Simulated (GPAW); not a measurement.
# 1T-HgI2 monolayer: work function by functional and basis, part 3 of 3

Wanted: work functions and dipole of 1T-HgI2 monolayer, with the cost of each level. Where a layer proves gapped, the work function hangs on where the smearing puts the Fermi level, and the band edges take its place.

GPAW 26.7.0; GPAW, PAW setups; layer in a repeated cell with vacuum, relaxation of atoms and in-plane cell (the session's first sound run).

So far, upper work function (eV): step 3 (the slab's potential, PBE, GPAW) 5.46; step 7 (OptPBE vdW: xc = "optPBE-vdW", GPAW, PAW setups, GPAW) 5.67; step 8 (self-consistent run: xc = "revPBE") 5.36; step 9 (real-space grid: mode = "fd", PBE, GPAW) 5.45; step 10 (atomic orbitals: mode = "lcao", PBE, GPAW) 5.20.

**11. All levels side by side**

Times are for 1 thread of AMD EPYC 9R14 (Zen 4), shared host. The runs compared:

```
no.         run  upper ionisation energy (eV)  time  memory (GiB)
  1          pw                         6.242  28 s          0.25
  2        RPBE                         6.181  30 s          0.25
  3     vdW DF2                         6.547  35 s          0.47
  4         LDA                         6.439  27 s          0.23
  5  optPBE vdW                         6.455  39 s          0.47
  6      revPBE                         6.173  30 s          0.24
  7          fd                         6.241  81 s          0.59
  8        lcao                         6.000  20 s           0.3
```

**12. Side by side**

Results and costs are gathered.

This step: comparison of work functions, dipole and cost (GPAW 26.7.0).

Ladder, by row:

```
      step  code  work function, upper (eV)  work function, lower (eV)  dipole (e Å)  wall time (s)  peak memory (GiB)  threads
        pw  GPAW                      5.455                       5.46       5.74e-4          28.36               0.25        1
      RPBE  GPAW                      5.362                      5.367       5.73e-4          30.11               0.25        1
   vdW-DF2  GPAW                      5.816                      5.821       5.73e-4          35.09               0.47        1
       LDA  GPAW                      5.716                       5.72       5.80e-4          27.15               0.23        1
optPBE-vdW  GPAW                      5.665                       5.67       5.72e-4          39.05               0.47        1
    revPBE  GPAW                       5.36                      5.365       5.73e-4          29.78               0.24        1
        fd  GPAW                      5.453                      5.457       3.84e-4          81.32               0.59        1
      lcao  GPAW                      5.202                      5.207       3.87e-4          20.47                0.3        1
```

**13. A changed run**

One more run, with changed settings.

This step: GPAW, PAW setups; slab in vacuum (GPAW 26.7.0).

run.py reads:

```python
import json
import numpy as np
from ase import Atoms
from gpaw import GPAW

slab = Atoms(
    ['I', 'Hg', 'I'],
    positions=[
        [2.19421, 1.26683, 9.00000],
        [0.00000, 0.00000, 10.73992],
        [0.00000, 2.53365, 12.47983]],
    cell=[[4.38842, -0.0, 0.0], [-2.19421, 3.80049, 0.0], [0.0, 0.0, 21.4798]],
    pbc=[True, True, False])

slab.calc = GPAW(mode='fd', h=0.4, xc='PBE', kpts={'size': (9, 9, 1), 'gamma': True},
                 occupations={'name': 'fermi-dirac', 'width': 0.05}, nbands='160%',
                 convergence={'density': 1e-05}, maxiter=75,
                 poissonsolver={'dipolelayer': 'xy'},
                 symmetry={'tolerance': 1e-3}, txt='slab.txt')
result = {}
energy = slab.get_potential_energy()
fermi = slab.calc.get_fermi_level()
v = slab.calc.get_electrostatic_potential().mean((0, 1)) - fermi
n = slab.calc.get_pseudo_density().mean((0, 1))
L = slab.cell[2, 2]
z = np.arange(len(v)) * L / len(v)
low, high = slab.positions[:, 2].min(), slab.positions[:, 2].max()
below, above = np.interp([low - 6.8, high + 6.8], z, v)
slopes = [np.interp(x, z, np.gradient(v, z)) for x in (low - 6.8, high + 6.8)]
eps = np.array([[slab.calc.get_eigenvalues(k, s) for k in range(len(slab.calc.get_ibz_k_points()))]
                for s in range(slab.calc.get_number_of_spins())]) - fermi
top, bottom = eps[eps < 0].max(), eps[eps > 0].min()
dipole = slab.get_dipole_moment()[2]
print(f'energy {energy:.4f} eV, Fermi level {fermi:.4f} eV, dipole {dipole:.5f} e A')
print(f'potential 6.8 A off the faces, from the Fermi level: lower {below:.4f} eV, upper {above:.4f} eV')
print(f'slope of the potential there: lower {slopes[0]:.5f}, upper {slopes[1]:.5f} eV/A')
print(f'nearest levels on the mesh: {top:.4f} and {bottom:.4f} eV')
print('magnetic moment', round(slab.get_magnetic_moment(), 3))
result.update(energy=energy, fermi=fermi, dipole=dipole, below=below, above=above, slopes=slopes, edges=[top, bottom],
              z=z.tolist(), v=v.tolist(), n=n.tolist(), positions=slab.positions.tolist(),
              forces=slab.get_forces(apply_constraint=False).tolist(), moments=slab.get_magnetic_moments().tolist())
json.dump(result, open('result.json', 'w'))
```

On the command line:

```sh
$ OMP_NUM_THREADS=1 OPENBLAS_NUM_THREADS=1 python run.py
```

The log of the run:

```text
energy 3.1724 eV, Fermi level -5.4528 eV, dipole 0.00039 e A
potential 6.8 A off the faces, from the Fermi level: lower 5.4551 eV, upper 5.4504 eV
slope of the potential there: lower -0.00000, upper 0.00000 eV/A
nearest levels on the mesh: -0.6898 and 0.6965 eV
magnetic moment 0.0
```

Run time: 7.9 s. Hardware: 1 thread of AMD EPYC 9R14 (Zen 4), shared host; peak memory 0.15 GiB.

The run finished. A setting was moved off its sound value on purpose, so it serves as a test and not as the result.

The fault put into the input: a grid far too coarse (mode = "fd" and h = 0.4).

Side by side:

```
                    quantity  this run  sound run  difference
    upper work function (eV)    5.4504     5.4551    -0.00470
    lower work function (eV)    5.4551     5.4598    -0.00469
upper ionisation energy (eV)    6.1402     6.2416      -0.101
```

The two runs differ clearly in the upper ionisation energy: 6.14 eV against 6.24 eV.

**14. What came out**

| Quantity | Value |
| --- | --- |
| work function, both faces (Fermi level placed in the gap by the smearing) | 5.46 eV |
| ionisation energy from the upper face (highest filled level on the mesh) | 6.24 eV |
| electron affinity from the upper face (lowest empty Kohn-Sham level on the mesh) | 4.68 eV |
| dipole along the normal | 5.7e-4 e Å, near the numerical noise |

In words: With plane waves and PBE the ionisation energy from the upper face is 6.24 eV and the Kohn-Sham electron affinity 4.68 eV. The levels nearest the Fermi level on the mesh lie 1.56 eV apart, so the slab is gapped there: the smearing puts the Fermi level inside the gap, and from either face the ionisation energy is the work function plus 0.79 eV. Both are Kohn-Sham levels on the mesh, and semilocal gaps are too small, so the affinity tends to come out too large and the ionisation energy too small. Work functions of a gapped slab move with the place of the Fermi level in the gap; over the runs without a planted fault the highest filled level on the mesh lies 6.00 (lcao) to 6.55 eV (vdW-DF2) under the upper vacuum level. The starting lattice was a guess from atomic radii; the relaxation moved it by 18 %. With elements this heavy, spin-orbit coupling can move band edges by tenths of an eV. The small printed dipole stands for a step of -6.2 meV from the lower to the upper face, and the probes find -4.7 meV; values this small are near the numerical noise of both. The layer's cell and atoms come from the relaxation; spin-orbit coupling and temperature are left out.

[Logs are printed without paths, hosts, clocks, repeated set-up lines and the standing remarks that a program may print on its own settings, such as how far it seeks lower states.]

[Hosts, paths, dates, database ids (printed as entryN), source tags and the programs' standing remarks are cut or masked in the printed files.]
